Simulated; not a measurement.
# Photoemission of Ca on graphene in every 14 sites, part 2 of 4

Wanted: the XPS lines and the band structure of Ca on graphene in every 14 sites.

DFT, PBE, plane-wave PAW, default files, scalar-relativistic.

So far. Step 2 (The plain sheet): The DOS rests on a finite mesh, so a small value at the Fermi level is uncertain. At the Fermi level the DOS is 0.04 states/eV a cell, a small value.

## (3) Relaxation

System of this step: CaC14. The cell holds 15 atoms: 1 Ca and 14 C. Cell: a = 6.527 Å, b = 6.527 Å, c = 16.254 Å, α = 90.0°, β = 90.0°, γ = 120.0°. It derives from C. How the cell was made: modified sheet; group set above the sheet; group: Ca. Vacuum lies along c.

The cut or typed positions aren't at rest, and spectra shift with geometry, so the relaxation comes first. A dipole correction cancels the field between unlike faces.

input.yaml reads:

```yaml
crystal:
  lattice:
    - [6.1675, 2.1364846711, 0.0]
    - [-4.934, 4.2729693423, 0.0]
    - [0.0, 0.0, 16.2542118492]
  atoms:
    - { symbol: Ca, position: [0.284849142, 0.857167166, 0.569342392], spin: 0.3 }
    - { symbol: C, position: [0.093570756, 0.616854352, 0.434861293], spin: 0.3 }
    - { symbol: C, position: [0.909563348, 0.383088504, 0.43467387], spin: 0.3 }
    - { symbol: C, position: [0.335127144, 0.669328362, 0.43426169], spin: 0.3 }
    - { symbol: C, position: [0.667618442, 0.333589171, 0.433840261] }
    - { symbol: C, position: [0.950625013, 0.188965288, 0.433565427] }
    - { symbol: C, position: [0.524735638, 0.908540712, 0.433377984] }
    - { symbol: C, position: [0.374702819, 0.473239655, 0.433341562] }
    - { symbol: C, position: [0.480329415, 0.098424167, 0.433281466], spin: 0.3 }
    - { symbol: C, position: [0.236840213, 0.048531969, 0.433273597], spin: 0.3 }
    - { symbol: C, position: [0.811435673, 0.764759872, 0.432528549], spin: 0.3 }
    - { symbol: C, position: [0.761195417, 0.954068133, 0.432478456], spin: 0.3 }
    - { symbol: C, position: [0.050349426, 0.81301605, 0.432177936], spin: 0.3 }
    - { symbol: C, position: [0.620363831, 0.523778866, 0.432022885], spin: 0.3 }
    - { symbol: C, position: [0.195869261, 0.241634968, 0.430657608], spin: 0.3 }
magnetization:
  spin_polarized: true
kpoints:
  mp_grid: { grid: [6, 6, 1] }
scf:
  occupations: { method: fermi_dirac, width: 0.03 }
  n_extra_bands: 13
hamiltonian:
  xc: pbe
  pseudopotentials: { kind: paw }
output:
  forces: true
  write_potential: true
  volumetric_format: []
efield:
  axis: 3
  dipole_correction: true
relax:
  f_tol: 0.03
  max_steps: 45
```

Command:

```sh
$ dft run input.yaml --threads 8 --pin off --max-ram 12288MiB --backend cpu --events-out ev --progress --plain --runs-dir out
```

Numbers of over 12 decimals in the logs are rounded to 6 here.

The program printed:

```text
Warning: the band count 46 (scf.n_extra_bands) hosts the net moment |M| = 3.3000 μB (N_el = 66) but caps the reachable moment at 2·n_bands − N_el = 26.0000 μB, below the 50 bands that the automatic rule leaves for it — a moment growing past the seed, or the majority channel's smearing tail, pins there with fewer empty majority states than that count leaves; raise or omit scf.n_extra_bands unless the cap is intended
[...]
Crystal: 15 atoms, lattice volume = 599.698 Å³
Basis set: ecut = 420 eV, 11695 PW (Γ), exchange–correlation on 90×90×240 points (8 copies of the dense FFT grid, shifted against one another)
Bands: 46, of which v1, the nominal top of the filled ones, is band 33 counted from 1 (32 counted from 0)
Symmetry: 1 space group operations
k-points: 20 of 36 (time reversal used)
[...]
Starting moments: Σ|m| = 3.3 μB on 11 of 15 sites
[...]
SCF iter   1: F=—  HF=-5340.487945 eV  |F-HF|=—  |Δ(HF+E_count)|=         —  Δρ=3.54e-2 (↑2.73e-2 ↓3.54e-2)  dr2=3.36e1  dr2_m=3.42e-1  M=0.413 μB ∫|m|=0.528 μB  β_m=0.30  ethr=3.10e-3  p=-0.000 e·Å  D=-1.50e-7 V/Å  ΔV_dip=0.00 eV  dr2_dipole=2.00e0  V_vac-E_F(+/−)=6.94/6.94 eV  ⟨swp⟩=15.7  Hψ=13836  notcnv=0  defer=10
efield: sawtooth ramp at fractional position 0.9500 (placed from the atoms, in the widest stretch of the axis that holds none; the zero of the levels goes with the place), width 0.1000; the density the first Hamiltonian is built on has a dipole p = -0.000 e·Å; the dipole correction subtracts the counter field D = -1.50e-7 V/Å, which shifts the + side's vacuum level by +0.00 eV against the − side's; the planar-averaged density in the ramp window peaks in size at 1.2e-6 e/Å³
[...]
spin=Collinear: LDOS preconditioning applied to the charge; magnetization (m = ρ↑ − ρ↓) channel mixes plain (no charge-response kernel on spin).
SCF iter   2: F=—  HF=-5332.500146 eV  |F-HF|=—  |Δ(HF+E_count)|=    7.99e0  Δρ=2.38e-2 (↑1.78e-2 ↓2.38e-2)  dr2=1.59e1  dr2_m=1.82e-1  M=0.303 μB ∫|m|=0.414 μB  β_m=0.30  ethr=3.10e-3  p=0.562 e·Å  D=1.70e-1 V/Å  ΔV_dip=-2.76 eV  dr2_dipole=9.30e-1  V_vac-E_F(+/−)=3.19/5.95 eV  ⟨swp⟩=4.6  Hψ=4276  notcnv=0  defer=154  κ⁻¹=1.0e0(r=1)
[...]
SCF iter  17: F=—  HF=-5328.414698 eV  |F-HF|=—  |Δ(HF+E_count)|=   8.09e-1  Δρ=2.10e-3 (↑2.08e-3 ↓2.10e-3)  dr2=3.98e-1  dr2_m=3.46e-5  M=0.003 μB ∫|m|=0.016 μB  β_m=0.36  ethr=3.10e-3  p=0.402 e·Å  D=1.21e-1 V/Å  ΔV_dip=-1.97 eV  dr2_dipole=1.31e-1  V_vac-E_F(+/−)=2.19/4.27 eV  ⟨swp⟩=5.2  Hψ=3133  notcnv=0  defer=166
[...]
spin-set hold released at iteration 17 (site moments' squared step at or under half its running peak, from the soft ceiling on): the magnetisation degrees of freedom join the quasi-Newton model from the next iteration; the mixer history was flushed
SCF iter  18: F=—  HF=-5328.413816 eV  |F-HF|=—  |Δ(HF+E_count)|=   8.81e-4  Δρ=1.53e-3 (↑1.52e-3 ↓1.53e-3)  dr2=2.34e-1  dr2_m=2.04e-5  M=0.002 μB ∫|m|=0.012 μB  β_m=0.65  ethr=6.03e-4  p=0.350 e·Å  D=1.06e-1 V/Å  ΔV_dip=-1.72 eV  dr2_dipole=7.48e-2  V_vac-E_F(+/−)=2.25/4.05 eV  ⟨swp⟩=4.2  Hψ=2705  notcnv=0  defer=180
density mixer auto → msr1: a metal under ldos (density of states about μ 0.71 of a free-electron gas's, 50 screened modes)
SCF iter  19: F=—  HF=-5328.488382 eV  |F-HF|=—  |Δ(HF+E_count)|=   7.46e-2  Δρ=6.59e-4 (↑6.13e-4 ↓6.59e-4)  dr2=4.72e-2  dr2_m=5.52e-6  M=-0.000 μB ∫|m|=0.003 μB  β_m=0.76  ethr=3.55e-4  p=0.180 e·Å  D=5.42e-2 V/Å  ΔV_dip=-0.88 eV  dr2_dipole=1.77e-2  V_vac-E_F(+/−)=2.61/3.49 eV  ⟨swp⟩=8.0  Hψ=3942  notcnv=0  defer=201
[...]
SCF iter  25: F=-5328.489701 eV  HF=-5328.489701 eV  |F-HF|=3.43e-7  |Δ(HF+E_count)|=   3.13e-6  Δρ=1.19e-5 (↑9.72e-6 ↓1.19e-5)  dr2=3.10e-6  dr2_m=1.01e-8  M=-0.001 μB ∫|m|=0.001 μB  ethr=3.41e-8  p=0.078 e·Å  D=2.35e-2 V/Å  ΔV_dip=-0.38 eV  dr2_dipole=1.41e-7  V_vac-E_F(+/−)=3.09/3.47 eV  ⟨swp⟩=10.8  Hψ=15252  notcnv=0
WARN: efield: at this solve's end the planar-averaged density reaches 3.66e-5 e/Å³ inside the ramp window [0.8885, 0.1115] (bound 1e-5 e/Å³); the window's nearer edge stands 5.19 Å from this solve's nearest atom along the axis. Its work functions, free energy, forces, stress, dipole, levels and responses can be off, and this figure does not tell by how much. A short vacuum, a low `basis.ecutwfc` or `basis.ecutrho_ratio` and negative occupations (`scf.occupations.method`) can put density there. See the manual's quickstart, § The vacuum guard
WARN: the starting moments were not kept: the SCF closed with an absolute magnetisation of 7.1e-4 μB, where they sum to 3.3 μB in size (11 sites). That is at most 0.1 of that sum. Measured as dr2_m measures the in/out step, that magnetisation stands 1.0e-8 eV from none, at or under the dr2_threshold of 2.3e-5 eV: it is no larger than a step whose dr2_m would equal this threshold. The system may hold no moment; this S [...]
SCF 1 converged in 25 iterations: F = -5328.489701 eV  dr2 = 3.10e-6
  Residual-converged pass: ⟨swp⟩=1.1  Hψ=2002  notcnv=0  max |occ|·‖R‖ = 7.1e-9 eV (tolerance 1.0e-8 eV)  dr2=3.10e-6  dr2_m=1.01e-8  dr2_onsite=4.29e-8  max |Δocc| = 3.0e-11
[...]
relax step   1: F+E_penalty+E_count = -5328.48970064 eV  Δ(F+E_penalty+E_count) = +0.000e0 eV  max|allowed force component| = 2.883e0 eV/Å  Δτ_max = 0.0000 Å  (25 SCF iters, dr2 threshold 2.25e-5 eV, accepted)
[...]
Starting moments: Σ|m| = 3.3 μB on 11 of 15 sites; this step starts from the density that it was given
[...]
iter 1 solved again at ethr=1.06e-4 eV; its pass at ethr=3.10e-3 eV (dr2=6.97e-2 eV) is discarded
SCF iter   1: F=—  HF=-5328.688138 eV  |F-HF|=—  |Δ(HF+E_count)|=         —  Δρ=1.78e-3 (↑1.62e-3 ↓1.78e-3)  dr2=6.72e-2  dr2_m=4.80e-4  M=-0.001 μB ∫|m|=0.017 μB  β_m=0.30  ethr=1.06e-4  p=0.078 e·Å  D=2.35e-2 V/Å  ΔV_dip=-0.38 eV  dr2_dipole=2.27e-3  V_vac-E_F(+/−)=3.05/3.43 eV  ⟨swp⟩=3.4  Hψ=8315  notcnv=0  defer=183
efield: sawtooth ramp at fractional position 0.9500 (handed on by an earlier solve), width 0.1000; the density the first Hamiltonian is built on has a dipole p = 0.078 e·Å; the dipole correction subtracts the counter field D = 2.35e-2 V/Å, which shifts the + side's vacuum level by -0.38 eV against the − side's; the planar-averaged density in the ramp window peaks in size at 3.8e-5 e/Å³
[...]
SCF 2 converged in 6 iterations: F = -5328.669046 eV  dr2 = 4.91e-6
relax step   2: F+E_penalty+E_count = -5328.66904581 eV  Δ(F+E_penalty+E_count) = -1.793e-1 eV  max|allowed force component| = 1.330e0 eV/Å  Δτ_max = 0.0482 Å  (6 SCF iters, dr2 threshold 1.00e-4 eV, accepted)
SCF iter   1: F=—  HF=-5328.729761 eV  |F-HF|=—  |Δ(HF+E_count)|=         —  Δρ=1.10e-3 (↑9.95e-4 ↓1.10e-3)  dr2=2.13e-2  dr2_m=4.72e-5  M=-0.000 μB ∫|m|=0.006 μB  β_m=0.30  ethr=1.81e-4  p=0.064 e·Å  D=1.92e-2 V/Å  ΔV_dip=-0.31 eV  dr2_dipole=4.68e-4  V_vac-E_F(+/−)=3.11/3.42 eV  ⟨swp⟩=4.7  Hψ=4616  notcnv=0  defer=183
[...]
spin=Collinear: Resta preconditioning applied to the charge; magnetization (m = ρ↑ − ρ↓) channel mixes plain (no charge-response kernel on spin).
SCF iter   2: F=—  HF=-5328.724242 eV  |F-HF|=—  |Δ(HF+E_count)|=   5.52e-3  Δρ=6.66e-4 (↑5.93e-4 ↓6.66e-4)  dr2=6.41e-3  dr2_m=2.63e-5  M=0.000 μB ∫|m|=0.004 μB  β_m=0.30  ethr=3.23e-5  p=0.054 e·Å  D=1.62e-2 V/Å  ΔV_dip=-0.26 eV  dr2_dipole=1.92e-4  V_vac-E_F(+/−)=3.14/3.41 eV  ⟨swp⟩=2.8  Hψ=3049  notcnv=0  defer=185  κ⁻¹=1.0e0(r=1)
density mixer auto → broyden: gapped, with many states about μ (density of states about μ 0.73 of a free-electron gas's, 50 screened modes)
SCF iter   3: F=—  HF=-5328.722533 eV  |F-HF|=—  |Δ(HF+E_count)|=   1.71e-3  Δρ=3.63e-4 (↑3.20e-4 ↓3.63e-4)  dr2=2.11e-3  dr2_m=1.16e-5  M=-0.000 μB ∫|m|=0.003 μB  β_m=0.30  ethr=9.71e-6  p=0.062 e·Å  D=1.88e-2 V/Å  ΔV_dip=-0.31 eV  dr2_dipole=2.17e-4  V_vac-E_F(+/−)=3.12/3.42 eV  ⟨swp⟩=2.2  Hψ=2674  notcnv=0  defer=184  κ⁻¹=4.3e-1(r=2)
[...]
SCF iter   7: F=-5328.721942 eV  HF=-5328.721942 eV  |F-HF|=2.45e-8  |Δ(HF+E_count)|=   8.06e-7  Δρ=4.14e-6 (↑4.14e-6 ↓3.48e-6)  dr2=3.07e-7  dr2_m=1.53e-8  M=0.000 μB ∫|m|=0.000 μB  ethr=3.19e-9  p=0.059 e·Å  D=1.78e-2 V/Å  ΔV_dip=-0.29 eV  dr2_dipole=1.18e-9  V_vac-E_F(+/−)=3.13/3.42 eV  ⟨swp⟩=8.3  Hψ=13317  notcnv=0
[...]
SCF 3 converged in 7 iterations: F = -5328.721942 eV  dr2 = 3.07e-7
relax step   3: F+E_penalty+E_count = -5328.72194236 eV  Δ(F+E_penalty+E_count) = -5.290e-2 eV  max|allowed force component| = 6.516e-2 eV/Å  Δτ_max = 0.0190 Å  (7 SCF iters, dr2 threshold 1.00e-4 eV, accepted)
SCF iter   1: F=—  HF=-5328.722335 eV  |F-HF|=—  |Δ(HF+E_count)|=         —  Δρ=1.11e-4 (↑1.03e-4 ↓1.11e-4)  dr2=2.19e-4  dr2_m=4.39e-6  M=0.000 μB ∫|m|=0.001 μB  β_m=0.30  ethr=1.21e-5  p=0.059 e·Å  D=1.78e-2 V/Å  ΔV_dip=-0.29 eV  dr2_dipole=3.01e-6  V_vac-E_F(+/−)=3.13/3.42 eV  ⟨swp⟩=4.0  Hψ=3957  notcnv=0  defer=186
[...]
SCF iter   9: F=-5328.722147 eV  HF=-5328.722147 eV  |F-HF|=1.46e-10  |Δ(HF+E_count)|=   2.14e-9  Δρ=1.27e-7 (↑1.11e-7 ↓1.27e-7)  dr2=2.13e-10  dr2_m=2.13e-11  M=-0.000 μB ∫|m|=0.000 μB  ethr=4.41e-12  p=0.059 e·Å  D=1.77e-2 V/Å  ΔV_dip=-0.29 eV  dr2_dipole=1.78e-12  V_vac-E_F(+/−)=3.13/3.42 eV  ⟨swp⟩=6.0  Hψ=10176  notcnv=0
[...]
SCF 4 converged in 9 iterations: F = -5328.722147 eV  dr2 = 2.13e-10
relax step   4: F+E_penalty+E_count = -5328.72214747 eV  Δ(F+E_penalty+E_count) = -2.051e-4 eV  max|allowed force component| = 4.954e-3 eV/Å  Δτ_max = 0.0056 Å  (9 SCF iters, accepted)
NSCF: frozen V_eff on 20 k-points
the band table was solved once a step of the walk had ended and its energy, with any forces and stress, was formed, with the checks that follow a solve (11624 applications of the Hamiltonian). They found nothing against the state; the energy, forces and stress were not computed again (output.eigenvalues in the input reference)
[...]
SCF converged after 9 iterations
Stability not checked: this state was not tested for a lower state beside it, because the mixer in use, unlike msr1, does not test its closes by its own steps (another_mixer; see scf.mixing.algorithm and scf.lower_state_search)
Magnetization: -0.0000 μB (33.0000 up, 33.0000 down)
Absolute magnetization: 0.0000 μB (∫|ρ↑−ρ↓|, with the PAW one-centre terms)
[...]
Per-site moments (μB) at R_I (Å): [(-7.171323939892459e-8, 1.108275), (4.1309088784092905e-8, 0.585614), (7.227611266652435e-9, 0.585614), (1.3585754124767339e-8, 0.585628), (-2.102728537569734e-8, 0.585635), (2.6359778564056093e-9, 0.586467), (-1.9246525946515992e-8, 0.585659), (1.5238342522966275e-8, 0.585628), (2.4453597120414276e-8, 0.585635), (-2.2002065280399115e-8, 0.585611), (-1.513049394552841e-8, 0.585628), (-4.503095454950577e-9, 0.585659), (-3.6126921755500926e-9, 0.585628), (3.52573045649306e-8, 0.586497), (-2.0652257203616613e-8, 0.585611)]
Free energy (F): -5328.722147 eV
[...]
Internal energy: -5328.711176 eV  (E = F + TS)
E sigma→0 (E₀):  -5328.716662 eV
Entropy (-TS):   -0.010972 eV (-0.731 meV/atom)
Fermi energy:    -0.234862 eV
Dipole field:    D = 0.017659 V/Å  (p = 0.058523 e·Å, saw-weighted, corrected)
Work function:   Φ+ = 3.1289 eV   Φ− = 3.4166 eV
Levels:          The Fermi level and band energies are counted from a zero that moves with the ramp; work functions are not
Vacuum region:   at the solve's end the planar-averaged density reaches 3.64e-5 e/Å³ inside the ramp window [0.8885, 0.1115] (bound 1e-5 e/Å³)
[...]
--- Forces (eV/Å), atoms counted from 1 ---
  atom   1  Ca    -0.00067478     0.00060048    -0.00126417
  atom   2  C      0.00195373     0.00495327    -0.00101671
  atom   3  C      0.00191132    -0.00207659    -0.00067888
  atom   4  C     -0.00425244    -0.00194058    -0.00018223
  atom   5  C     -0.00210141     0.00062615     0.00102351
  atom   6  C      0.00165405     0.00273222    -0.00039934
  atom   7  C      0.00002999     0.00177887     0.00072999
  atom   8  C      0.00138669    -0.00064879     0.00058011
  atom   9  C     -0.00258823    -0.00223082    -0.00126222
  atom  10  C      0.00442607     0.00023970     0.00060303
  atom  11  C     -0.00083871    -0.00154180     0.00047862
  atom  12  C     -0.00023878    -0.00140128     0.00166171
  atom  13  C      0.00187531    -0.00079311     0.00119050
  atom  14  C     -0.00002198    -0.00053727    -0.00151368
  atom  15  C     -0.00251571     0.00023403     0.00002577
  max |Σ_I F_I| component: 2.40e-5 eV/Å
--- Band table (eV; the first three rows and the last of 40) ---
  k-point 0 ↑: bands = [... 29 lower, -4.9756, -4.2382, -4.2371, -0.7387, 1.0362, 1.0367, 1.1033, 1.4565, ... 9 higher]
  k-point 1 ↑: bands = [... 29 lower, -4.5603, -4.4408, -4.0166, -0.6226, 0.6169, 0.8441, 1.0715, 1.3344, ... 9 higher]
  k-point 2 ↑: bands = [... 29 lower, -4.0593, -3.7696, -3.0773, -0.3031, -0.1912, 0.3080, 0.6560, 1.0967, ... 9 higher]
  k-point 19 ↓: bands = [... 29 lower, -3.7891, -3.1542, -2.9177, -0.2788, -0.0132, -0.0025, 0.0176, 0.8024, ... 9 higher]
--- Relaxed structure (4 steps of the walk, 4 accepted, 0 SCFs on fresh bases) ---
  F+E_penalty+E_count = -5328.72214747 eV   max|allowed force component| = 4.954e-3 eV/Å
  atoms:
    - { symbol: Ca, position: [0.286471, 0.858140, 0.572677] }
    - { symbol: C, position: [0.095050, 0.618998, 0.432769] }
    - { symbol: C, position: [0.905312, 0.381626, 0.433158] }
    - { symbol: C, position: [0.334413, 0.666928, 0.432757] }
    - { symbol: C, position: [0.667645, 0.335068, 0.433156] }
    - { symbol: C, position: [0.953135, 0.191675, 0.432779] }
    - { symbol: C, position: [0.525813, 0.906262, 0.432750] }
    - { symbol: C, position: [0.382045, 0.477183, 0.433149] }
    - { symbol: C, position: [0.477902, 0.097686, 0.432776] }
    - { symbol: C, position: [0.238547, 0.049768, 0.432764] }
    - { symbol: C, position: [0.809760, 0.762791, 0.433134] }
    - { symbol: C, position: [0.763208, 0.953912, 0.433127] }
    - { symbol: C, position: [0.047139, 0.810429, 0.432752] }
    - { symbol: C, position: [0.619817, 0.525014, 0.432788] }
    - { symbol: C, position: [0.190916, 0.239507, 0.433149] }
```

The job ended after 2.9 min (8 threads of Arm Neoverse N1, shared host; peak memory 1.9 GiB; 23 min of CPU time).

Relaxation path:

| step | energy less that of the first step (eV) | largest force component (eV/Å) |
| --- | --- | --- |
| 1 | 0.0000 | 2.8826 |
| 2 | -0.1793 | 1.3303 |
| 3 | -0.2322 | 0.0652 |
| 4 | -0.2324 | 0.0050 |

The atoms that moved most (Å):

| atom | dx | dy | dz | length |
| --- | --- | --- | --- | --- |
| Ca1 | 0.005 | 0.008 | 0.054 | 0.055 |
| C15 | -0.020 | -0.020 | 0.040 | 0.049 |
| C8 | 0.026 | 0.033 | -0.003 | 0.042 |
| C2 | -0.001 | 0.012 | -0.034 | 0.036 |
| C3 | -0.019 | -0.015 | -0.025 | 0.035 |
| C4 | 0.007 | -0.012 | -0.024 | 0.028 |
| C7 | 0.018 | -0.007 | -0.010 | 0.022 |
| C13 | -0.007 | -0.018 | 0.009 | 0.021 |

Final coordinates:

```cif
data_structure
_symmetry_space_group_name_H-M 'P 1'
_symmetry_Int_Tables_number 1
_cell_length_a 6.5271
_cell_length_b 6.5271
_cell_length_c 16.2542
_cell_angle_alpha 90.000
_cell_angle_beta 90.000
_cell_angle_gamma 120.000
_cell_volume 599.70
loop_
_atom_site_label
_atom_site_type_symbol
_atom_site_fract_x
_atom_site_fract_y
_atom_site_fract_z
_atom_site_occupancy
Ca1 Ca 0.28647 0.85814 0.57268 1
C2 C 0.09505 0.61900 0.43277 1
C3 C 0.90531 0.38163 0.43316 1
C4 C 0.33441 0.66693 0.43276 1
C5 C 0.66764 0.33507 0.43316 1
C6 C 0.95313 0.19167 0.43278 1
C7 C 0.52581 0.90626 0.43275 1
C8 C 0.38205 0.47718 0.43315 1
C9 C 0.47790 0.09769 0.43278 1
C10 C 0.23855 0.04977 0.43276 1
C11 C 0.80976 0.76279 0.43313 1
C12 C 0.76321 0.95391 0.43313 1
C13 C 0.04714 0.81043 0.43275 1
C14 C 0.61982 0.52501 0.43279 1
C15 C 0.19092 0.23951 0.43315 1
```

Numbers from this step:

```yaml
free_energy: -5328.7221 eV
energy_at_zero_smearing: -5328.7167 eV
smearing_term_ts: 0.01097 eV
fermi_energy: -0.2349 eV
symmetry_operations: 1
gap_on_the_k_mesh: 0.08676 eV
ionisation_potential_upper_face: 3.171 eV
upper_vacuum_level_less_the_lowest_empty_level_kohn_sham_affinity: 3.084 eV
ionisation_potential_lower_face: 3.460 eV
```

The relaxation ends 15 meV an atom lower, with a largest force component of 0.0050 eV/Å. No moment survives the cycle: this start ends non-magnetic.

(Continued in part 3 of 4.)

[Logs are printed without paths, hosts, clocks, repeated set-up lines and the standing remarks that a program may print on its own settings, such as how far it seeks lower states.]

[Hosts, paths, dates, database ids (printed as entryN), source tags and the programs' standing remarks are cut or masked in the printed files.]

[Maps of the electrostatic potential energy from the program leave out the sawtooth potential of an applied field or a dipole correction, so their vacuum need not be flat; work functions include it.]
